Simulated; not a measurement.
# Bands, cutoff and cost in G0W0 for GaSe (GaSe-type monolayer)

How do accuracy and time trade against each other in G0W0 on GaSe (GaSe-type monolayer)?

Program: an electronic-structure code. Level of theory: G0W0 on PBE, plane waves, PAW. Results are calculated unless marked as measured.

### 1. Starting point

The cell holds 4 atoms: 2 Ga and 2 Se. Its edges and angles: a = 3.817 Å, b = 3.817 Å, c = 32.800 Å, α = 90.0°, β = 90.0°, γ = 120.0°. Vacuum lies along c.

The structure was relaxed with PBE. The runs that relaxed it are not among those shown. The default PAW set here is soft_2. Its files were made with PBE. The Coulomb interaction is cut off across the vacuum.

### 2. 178 empty bands, screening to 33 eV

Now the one-shot GW correction: screening in the RPA, then the self-energy of the levels asked for.

Contents of input.yaml:

```yaml
crystal:
  lattice:
    - [3.8168490762, 0.0, 0.0]
    - [-1.9084245381, 3.3054882624, 0.0]
    - [0.0, 0.0, 32.8]
  atoms:
    - { symbol: Ga, position: [0.3333333333, 0.6666666667, 0.5376278316] }
    - { symbol: Ga, position: [0.3333333333, 0.6666666667, 0.4623721684] }
    - { symbol: Se, position: [0.6666666667, 0.3333333333, 0.5733198863] }
    - { symbol: Se, position: [0.6666666667, 0.3333333333, 0.4266801137] }
  periodic: [true, true, false]
kpoints:
  mp_grid: { grid: [6, 6, 1] }
hamiltonian:
  xc: pbe
scf:
  occupations: { method: fixed }
gw:
  n_empty_bands: 178
  ecut_chi: 33.0
  qp_bands: [v2, c2]
  qp_kpoints: band_edges
  screening: { model: contour_deformation }
```

Started as:

```console
> dft run input.yaml --threads 3 --pin off --max-ram 92160MiB --backend cuda --events-out ev --progress --plain --runs-dir out --devices 1 --max-vram 13GiB
```

Numbers of over 12 decimals in the logs are rounded to 6 here.

Output:

```text
GPUs: using 1 of 1 available (devices: 1).
Engine: dft, x86_64-unknown-linux-gnu
Pseudopotentials: kind: paw
Pseudopotential: Ga, paw, valence charge 13, recommended cutoff 420 eV (normal), Ga.paw
Pseudopotential: Se, paw, valence charge 16, recommended cutoff 420 eV (normal), Se.paw
Functional definition: PBE
  parameter kappa = 0.804
  parameter beta = 0.066725
  exchange = pbe_x(kappa = kappa, mu = beta*pi^2/3)
  correlation = pbe_c(beta = beta)
device memory: the entry about to start is reckoned to put 3.9 GiB on a device that reports 35.6 GiB free (of which the cap on the GPU budget leaves the run 13.0 GiB)
GPU FFT provider: cuFFT
GPU libraries: cuBLAS 13.8.2, cuFFT 12.4.0, cuSOLVER 12.3.4
Crystal: 4 atoms, lattice volume = 413.823 Å³
Basis set: ecut = 420 eV, 8089 PW (Γ)
Bands: 35, of which v1, the nominal top of the filled ones, is band 29 counted from 1 (28 counted from 0)
Symmetry: 12 space group operations
Space group: P-6m2 (ITA 187), of the structure as read, at distance tolerance 7.5e-5 Å
k-points: 7 of 36 (time reversal used)
Non-local potential: Ga, projectors of the file, l = 0: 2, l = 1: 2, l = 2: 3, l = 3: 1
Non-local potential: Se, projectors of the file, l = 0: 2, l = 1: 2, l = 2: 3, l = 3: 1
PAW form: soft (Blöchl's): semilocal exchange-correlation on the pseudo side does not see the compensation charge
PAW one-centre angular grid: Ga, 590 points (default); XC on 64 Gauss nodes
PAW one-centre angular grid: Se, 590 points (default); XC on 64 Gauss nodes
Initial density: superposition of atomic densities (neutral atoms: chi_scale 0, normalization atom), corrected by the library's trained network
Initial wavefunctions: pseudopotential atomic-orbital guess
GPU buffer pool allocated for 164025 grid points (all kernels)
GPU transforms: local potential and band sums: pruned to the plane-wave sphere, on 25×25×225
Functional: x = pbe(κ = 0.804, μ = 0.219515), c = pbe(β = 0.066725)
SCF iter   1: F=—  HF=-18506.560847 eV  |F-HF|=—  |Δ(HF+E_count)|=         —  Δρ=8.69e-4  dr2=2.71e-3  ethr=1.77e-3  ⟨swp⟩=6.4  Hψ=950  notcnv=0  defer=28
preconditioner: auto → Resta (q_TF=auto, 1.966 Å⁻¹)  ε∞=1.6  [insulator: Δε(μ)=1.816 eV  Ē_g=14.395 eV  n_scr=50 (ndim 8)  ℏωp=11.3 eV  f_vac=0.744  ε∞_Penn≈1.6  vacuum switching on, ρ_ref=1.5e-2 e/Å³]
SCF iter   2: F=—  HF=-18506.559088 eV  |F-HF|=—  |Δ(HF+E_count)|=   1.76e-3  Δρ=4.00e-4  dr2=5.31e-4  ethr=4.66e-6  ⟨swp⟩=4.0  Hψ=655  notcnv=0  defer=28
SCF iter   3: F=—  HF=-18506.559399 eV  |F-HF|=—  |Δ(HF+E_count)|=   3.11e-4  Δρ=1.75e-4  dr2=2.43e-4  ethr=9.16e-7  ⟨swp⟩=2.4  Hψ=403  notcnv=0  defer=28
SCF iter   4: F=—  HF=-18506.559340 eV  |F-HF|=—  |Δ(HF+E_count)|=   5.90e-5  Δρ=4.94e-5  dr2=1.64e-5  ethr=4.20e-7  ⟨swp⟩=2.9  Hψ=445  notcnv=0  defer=28
SCF iter   5: F=—  HF=-18506.559346 eV  |F-HF|=—  |Δ(HF+E_count)|=   6.16e-6  Δρ=2.02e-5  dr2=2.56e-6  ethr=2.82e-8  ⟨swp⟩=2.6  Hψ=398  notcnv=0  defer=27
SCF iter   6: F=—  HF=-18506.559349 eV  |F-HF|=—  |Δ(HF+E_count)|=   2.27e-6  Δρ=8.10e-6  dr2=2.23e-7  ethr=4.42e-9  ⟨swp⟩=2.9  Hψ=377  notcnv=0  defer=27
SCF iter   7: F=-18506.559349 eV  HF=-18506.559349 eV  |F-HF|=3.37e-8  |Δ(HF+E_count)|=   7.79e-7  Δρ=1.66e-6  dr2=1.20e-8  ethr=1.72e-10  ⟨swp⟩=16.7  Hψ=1181  notcnv=0
SCF 1 converged in 7 iterations: F = -18506.559349 eV  dr2 = 1.20e-8
  greatest PAW one-centre occupation: 1.000 electrons in one spin orbital (limit 2), on the Se atom at site 3 (counted from 0), in its partial waves of l = 2
device memory: the entry about to start is reckoned to put 5.2 GiB (of the 5.3 GiB reckoned in all, the device holds 0.1 GiB already) on a device that reports 33.9 GiB free (of which the cap on the GPU budget leaves the run 13.0 GiB)
NSCF: frozen V_eff on 7 k-points
the band table was solved once the SCF had ended and its energy, with any forces and stress, was formed, with the checks that follow a solve (1374 applications of the Hamiltonian). They found nothing against the state; the energy, forces and stress were not computed again (output.eigenvalues in the input reference)
device memory: the entry about to start is reckoned to put 5.1 GiB on a device that reports 46.8 GiB free (of which the cap on the GPU budget leaves the run 13.0 GiB)
NSCF: frozen V_eff on 7 k-points
G₀W₀ screening: q 1/7
[... further progress lines ...]
SCF converged after 7 iterations
Free energy (F): -18506.559349 eV
Harris-Foulkes:  -18506.559349 eV  (|F-HF|=3.37e-8)
Internal energy: -18506.559349 eV  (E = F + TS)
E sigma→0 (E₀):  -18506.559349 eV
Fermi energy:    -5.813073 eV
--- Per-component energies (eV) ---
  E_band       = -1647.226182
  E_kinetic    = 466.182835
  E_local      = -151068.630992  (includes V_loc(G=0)·N_el)
  E_nonlocal   = -342.098132
  E_hartree    = 74996.223383
  E_xc         = -345.378489
  E_vxc        = -310.556632  (∫ρ·V_xc dr)
  E_paw        = -7800.229411  (= ΣΔE_a)
  E_vpaw       = -384.560167  (= ΣTr[D̂ρ^β])
  E_aug_tail   = -0.001385  (compensation charges beyond the density's cutoff)
  E_ewald      = 65587.372842
  E_smearing   = -0.000000  (= −TS)
  E_closure    = -0.000000  (closes the sum)
  Σ components = -18506.559349   (vs F -18506.559349, Δ=0.00e0)
--- Band table (eV; the first three rows and the last of 7) ---
  k-point 0: bands = [... 25 lower, -6.4416, -6.3184, -6.3184, -5.8980, -4.0005, -2.9954, -1.1452 (-1.1452°), -1.1452 (-1.1452°), ... 2 higher]
  k-point 1: bands = [... 25 lower, -7.5876, -6.8336, -6.6653, -5.8131, -2.9311, -2.5355, -1.2462 (-1.2462°), -0.7472 (-0.7472°), ... 2 higher]
  k-point 2: bands = [... 25 lower, -7.7431, -7.4498, -7.2265, -6.3518, -3.3523, -3.2091, -0.9986, -0.9056, ... 2 higher]
  k-point 6: bands = [... 25 lower, -9.1644, -7.8637, -7.3174, -7.1785, -3.1696, -2.5654, -1.1528, -0.2663, ... 2 higher]
  ° read free of the cell's end (the report's vacuum.weakly_bound_levels)
--- G₀W₀: contour deformation, 6 samples at zero and on the imaginary axis and 2 off it, 36 q-points, 178 empty bands' worth ---
  eigenvalues of the whole cell's RPA ε∞ on this k-mesh (on a slab, of 1 + 4πα/V) = 1.2002, 2.8744, 2.8744; static W/v taken at q = 0 is 0.531426
  bands read: the sum over 207 bands ends inside a degenerate multiplet in 1 slot, whose members it reads at an even weight; the widest, k=0: bands 207 to 208 (counted from 1) at 1/2 each
  gw.qp_kpoints: band_edges: 7 of 7 stored k-points solved, in 1 pass; an edge of the gap read off the rows below is read off those points alone
    ik  band        ε_KS         Σx   Σc(E_QP)       V_xc       Z   E_QP_lin       E_QP  E_QP is
     0    28     -6.3184   -18.1653     2.0237   -15.8781  0.7547    -6.5834    -6.5819  root
     0    29     -5.8980   -15.6180     1.6481   -13.5775  0.7584    -6.2938    -6.2905  root
     0    30     -4.0005   -10.1875    -2.7323   -13.9195  0.7821    -2.9804    -3.0009  root
     0    31     -2.9954    -8.7859    -3.2240   -12.9895  0.7797    -1.9955    -2.0158  root
     1    28     -6.6653   -17.9171     2.1040   -15.5066  0.7509    -6.9739    -6.9717  root
     1    29     -5.8131   -15.9839     1.6999   -13.9261  0.7589    -6.1736    -6.1709  root
     1    30     -2.9311   -10.7068    -2.9403   -14.7831  0.7698    -1.7621    -1.7951  root
     1    31     -2.5355    -7.5959    -3.3291   -11.7651  0.7739    -1.6782    -1.6954  root
     2    28     -7.2265   -17.6579     2.2755   -15.0163  0.7436    -7.5961    -7.5926  root
     2    29     -6.3518   -16.0096     1.8032   -13.8389  0.7531    -6.7223    -6.7192  root
     2    30     -3.3523    -7.4461    -3.0531   -11.1428  0.7794    -2.7001    -2.7088  root
     2    31     -3.2091    -9.8633    -2.9812   -13.9073  0.7717    -2.1192    -2.1464  root
     3    28     -7.4640   -17.5749     2.3524   -14.8357  0.7404    -7.8548    -7.8508  root
     3    29     -7.0650   -15.4767     1.9496   -13.0716  0.7449    -7.5259    -7.5203  root
     3    30     -3.6379    -9.7240    -2.8513   -13.5892  0.7754    -2.6013    -2.6240  root
     3    31     -3.4705    -7.8548    -3.0054   -11.4736  0.7781    -2.8493    -2.8571  root
     4    28     -7.5359   -17.2233     2.2823   -14.5401  0.7389    -7.9413    -7.9369  root
     4    29     -6.0379   -16.2479     1.7820   -14.1232  0.7562    -6.3832    -6.3807  root
     4    30     -2.4229   -11.0907    -3.1391   -15.4804  0.7591    -1.1256    -1.1723  root
     4    31     -2.3861    -7.8359    -3.1894   -11.7462  0.7695    -1.6520    -1.6651  root
     5    28     -7.3674   -16.9947     2.5484   -14.0035  0.7250    -7.8173    -7.8102  root
     5    29     -6.8176   -15.8349     1.9249   -13.5026  0.7485    -7.2292    -7.2250  root
     5    30     -2.8381    -7.8541    -3.0609   -11.5201  0.7718    -2.2248    -2.2331  root
     5    31     -2.8008   -10.2708    -3.0207   -14.4359  0.7667    -1.6218    -1.6563  root
     6    28     -7.3174   -15.4456     1.9613   -13.0605  0.7482    -7.7458    -7.7413  root
     6    29     -7.1785   -17.1302     2.5216   -14.1819  0.7286    -7.6112    -7.6051  root
     6    30     -3.1696    -6.9376    -3.0448   -10.4864  0.7765    -2.6603    -2.6656  root
     6    31     -2.5654   -10.1365    -3.1403   -14.4434  0.7650    -1.3612    -1.3988  root
```

It took 21 s on 1 × NVIDIA H100 80GB HBM3 (shared by 6 runs) with 3 threads of AMD EPYC 7R13 (Zen 3), shared host; peak memory 1.4 GiB.

The column dr2 measures how far the density is from self-consistency, as an energy; F and HF (Harris–Foulkes) agree once it is small.

This step gave:

- bands summed: 207
- plane waves in the screening matrix: 169
- q-points in the mesh: 36
- G0W0 gap on the mesh: 3.170 eV
- k of the valence top: 0, 0.1667, 0
- k of the conduction bottom: 0, 0, 0
- starting gap on the mesh: 1.813 eV
- Z at the valence top: 0.7589
- Z at the conduction bottom: 0.7821
- least direct G0W0 gap on the computed points: 3.290 eV

The gap on the mesh goes from 1.81 eV to 3.17 eV, a correction of +1.36 eV. Between the two edge states, bare exchange in place of the xc potential would open the gap by 5.79 eV, and correlation takes back 4.43 eV.

### 3. 503 empty bands, screening to 66 eV

Bands and screening cutoff are moved together, since each hides the error of the other.

Edit input.yaml of step 2 so:

```diff
@@ -18,4 +18,4 @@
 gw:
-  n_empty_bands: 178
-  ecut_chi: 33.0
+  n_empty_bands: 503
+  ecut_chi: 66.0
   qp_bands: [v2, c2]
```

Output:

```text
GPUs: using 1 of 1 available (devices: 1).
[...]
GPU FFT provider: cuFFT
GPU libraries: cuBLAS 13.8.2, cuFFT 12.4.0, cuSOLVER 12.3.4
Crystal: 4 atoms, lattice volume = 413.823 Å³
Basis set: ecut = 420 eV, 8089 PW (Γ)
Bands: 35, of which v1, the nominal top of the filled ones, is band 29 counted from 1 (28 counted from 0)
Symmetry: 12 space group operations
[...]
k-points: 7 of 36 (time reversal used)
[...]
GPU buffer pool allocated for 164025 grid points (all kernels)
[...]
SCF iter   1: F=—  HF=-18506.560847 eV  |F-HF|=—  |Δ(HF+E_count)|=         —  Δρ=8.69e-4  dr2=2.71e-3  ethr=1.77e-3  ⟨swp⟩=6.4  Hψ=950  notcnv=0  defer=28
[...]
SCF iter   7: F=-18506.559349 eV  HF=-18506.559349 eV  |F-HF|=3.37e-8  |Δ(HF+E_count)|=   7.79e-7  Δρ=1.66e-6  dr2=1.20e-8  ethr=1.72e-10  ⟨swp⟩=16.7  Hψ=1181  notcnv=0
SCF 1 converged in 7 iterations: F = -18506.559349 eV  dr2 = 1.20e-8
[...]
NSCF: frozen V_eff on 7 k-points
[...]
G₀W₀ screening: q 1/7
[... further progress lines ...]
SCF converged after 7 iterations
Free energy (F): -18506.559349 eV
[...]
Internal energy: -18506.559349 eV  (E = F + TS)
E sigma→0 (E₀):  -18506.559349 eV
Fermi energy:    -5.813073 eV
[...]
--- Band table (eV; the first three rows and the last of 7) ---
  k-point 0: bands = [... 25 lower, -6.4416, -6.3184, -6.3184, -5.8980, -4.0005, -2.9954, -1.1452 (-1.1452°), -1.1452 (-1.1452°), ... 2 higher]
  k-point 1: bands = [... 25 lower, -7.5876, -6.8336, -6.6653, -5.8131, -2.9311, -2.5355, -1.2462 (-1.2462°), -0.7472 (-0.7472°), ... 2 higher]
  k-point 2: bands = [... 25 lower, -7.7431, -7.4498, -7.2265, -6.3518, -3.3523, -3.2091, -0.9986, -0.9056, ... 2 higher]
  k-point 6: bands = [... 25 lower, -9.1644, -7.8637, -7.3174, -7.1785, -3.1696, -2.5654, -1.1528, -0.2663, ... 2 higher]
  ° read free of the cell's end (the report's vacuum.weakly_bound_levels)
[...]
0    28     -6.3184   -18.1653     1.6853   -15.8781  0.7491    -6.9284    -6.9203  root
     0    29     -5.8980   -15.6180     1.3578   -13.5775  0.7532    -6.5912    -6.5807  root
     0    30     -4.0005   -10.1875    -3.0050   -13.9195  0.7772    -3.2640    -3.2736  root
     0    31     -2.9954    -8.7859    -3.5108   -12.9895  0.7765    -2.2912    -2.3025  root
     1    28     -6.6653   -17.9171     1.7770   -15.5066  0.7457    -7.3083    -7.2986  root
     1    29     -5.8131   -15.9839     1.3794   -13.9261  0.7537    -6.5016    -6.4915  root
     1    30     -2.9311   -10.7068    -3.2642   -14.7831  0.7648    -2.1043    -2.1191  root
     1    31     -2.5355    -7.5959    -3.5851   -11.7651  0.7718    -1.9441    -1.9514  root
[...]
6    28     -7.3174   -15.4456     1.6429   -13.0605  0.7452    -8.0744    -8.0596  root
     6    29     -7.1785   -17.1302     2.2346   -14.1819  0.7237    -7.9096    -7.8922  root
     6    30     -3.1696    -6.9376    -3.2037   -10.4864  0.7760    -2.8221    -2.8245  root
     6    31     -2.5654   -10.1365    -3.4772   -14.4434  0.7614    -1.7192    -1.7357  root
```

It took 42 s on 1 × NVIDIA H100 80GB HBM3 (shared by 6 runs) with 3 threads; peak memory 2.1 GiB; 63 s of CPU time.

Numbers from this step:

```
bands summed                                 : 532
plane waves in the screening matrix          : 541
q-points in the mesh                         : 36
G0W0 gap on the mesh                         : 3.218 eV
k of the valence top                         : 0, 0.1667, 0
k of the conduction bottom                   : 0, 0, 0
starting gap on the mesh                     : 1.813 eV
Z at the valence top                         : 0.7537
Z at the conduction bottom                   : 0.7772
least direct G0W0 gap on the computed points : 3.307 eV
```

Against the run with 6×6×1 mesh, 178 empty bands, screening to 33 eV, the gap moves by +0.05 eV.

### 4. 1084 empty bands, screening to 110 eV

Edit input.yaml of step 3 so:

```diff
@@ -17,5 +17,6 @@
   occupations: { method: fixed }
+  convergence: { dr2_threshold: 1.0e-10 }
 gw:
-  n_empty_bands: 503
-  ecut_chi: 66.0
+  n_empty_bands: 1084
+  ecut_chi: 110.0
   qp_bands: [v2, c2]
```

Output:

```text
GPUs: using 1 of 1 available (devices: 1).
[...]
GPU FFT provider: cuFFT
GPU libraries: cuBLAS 13.8.2, cuFFT 12.4.0, cuSOLVER 12.3.4
Crystal: 4 atoms, lattice volume = 413.823 Å³
Basis set: ecut = 420 eV, 8089 PW (Γ)
Bands: 35, of which v1, the nominal top of the filled ones, is band 29 counted from 1 (28 counted from 0)
Symmetry: 12 space group operations
[...]
k-points: 7 of 36 (time reversal used)
[...]
1    31     -2.5355    -7.5958    -3.7329   -11.7651  0.7717    -2.0956    -2.0992  root
[...]
6    28     -7.3174   -15.4456     1.4624   -13.0605  0.7449    -8.2643    -8.2401  root
     6    29     -7.1784   -17.1302     2.0380   -14.1819  0.7219    -8.1190    -8.0888  root
     6    30     -3.1696    -6.9376    -3.2992   -10.4864  0.7757    -2.9188    -2.9200  root
     6    31     -2.5654   -10.1365    -3.7040   -14.4434  0.7605    -1.9544    -1.9625  root
[key lines of the parts left out:]
SCF converged after 9 iterations
Free energy (F): -18506.559349 eV
Fermi energy:    -5.813061 eV
```

Elapsed: 56 s, on 1 × NVIDIA H100 80GB HBM3 (shared by 6 runs) with 3 threads; peak memory 3.8 GiB; 75 s of CPU time.

This step gave:

```
bands summed                                 : 1113
plane waves in the screening matrix          : 1107
G0W0 gap on the mesh                         : 3.203 eV
k of the valence top                         : 0, 0.1667, 0
k of the conduction bottom                   : 0, 0, 0
starting gap on the mesh                     : 1.813 eV
least direct G0W0 gap on the computed points : 3.280 eV
```

Against the run with 6×6×1 mesh, 503 empty bands, screening to 66 eV, the gap moves by −0.015 eV.

### 5. 1991 empty bands, screening to 165 eV

Edit input.yaml of step 4 so:

```diff
@@ -17,6 +17,5 @@
   occupations: { method: fixed }
-  convergence: { dr2_threshold: 1.0e-10 }
 gw:
-  n_empty_bands: 1084
-  ecut_chi: 110.0
+  n_empty_bands: 1991
+  ecut_chi: 165.0
   qp_bands: [v2, c2]
```

Output:

```text
GPUs: using 1 of 1 available (devices: 1).
[...]
GPU FFT provider: cuFFT
GPU libraries: cuBLAS 13.8.2, cuFFT 12.4.0, cuSOLVER 12.3.4
Crystal: 4 atoms, lattice volume = 413.823 Å³
Basis set: ecut = 420 eV, 8089 PW (Γ)
Bands: 35, of which v1, the nominal top of the filled ones, is band 29 counted from 1 (28 counted from 0)
Symmetry: 12 space group operations
[...]
k-points: 7 of 36 (time reversal used)
[...]
1    31     -2.5355    -7.5959    -3.8181   -11.7651  0.7716    -2.1818    -2.1844  root
[...]
6    28     -7.3174   -15.4456     1.3647   -13.0605  0.7448    -8.3681    -8.3379  root
     6    29     -7.1785   -17.1302     1.9265   -14.1819  0.7215    -8.2391    -8.2003  root
     6    30     -3.1696    -6.9376    -3.3547   -10.4864  0.7756    -2.9748    -2.9755  root
     6    31     -2.5654   -10.1365    -3.8357   -14.4434  0.7602    -2.0893    -2.0941  root
[key lines of the parts left out:]
SCF converged after 7 iterations
Free energy (F): -18506.559349 eV
Fermi energy:    -5.813073 eV
```

The job ended after 3.2 min (1 × NVIDIA H100 80GB HBM3 (shared by 6 runs) with 3 threads; peak memory 7.8 GiB).

This step gave:

```yaml
bands_summed: 2020
plane_waves_in_the_screening_matrix: 1905
g0w0_gap_on_the_mesh: 3.177 eV
k_of_the_valence_top: 0, 0.1667, 0
k_of_the_conduction_bottom: 0, 0, 0
starting_gap_on_the_mesh: 1.813 eV
least_direct_g0w0_gap_on_the_computed_points: 3.249 eV
```

Against the run with 6×6×1 mesh, 1084 empty bands, screening to 110 eV, the gap moves by −0.03 eV.

[end of part 1 of 2]

[Paths, hosts, dates, memory and timing lines, banners, echoed tables and standing remarks are left out of the program output.]

[Logs are printed without paths, hosts, clocks, repeated set-up lines and the standing remarks that a program may print on its own settings, such as how far it seeks lower states.]

[Runs of the session that timed out or met a known fault of the program may be left out.]

[Cells called generated may have been cut or substituted from an entry of the Crystallography Open Database or the Materials Project.]

[Hosts, paths, dates, database ids (printed as entryN), source tags and the programs' standing remarks are cut or masked in the printed files.]
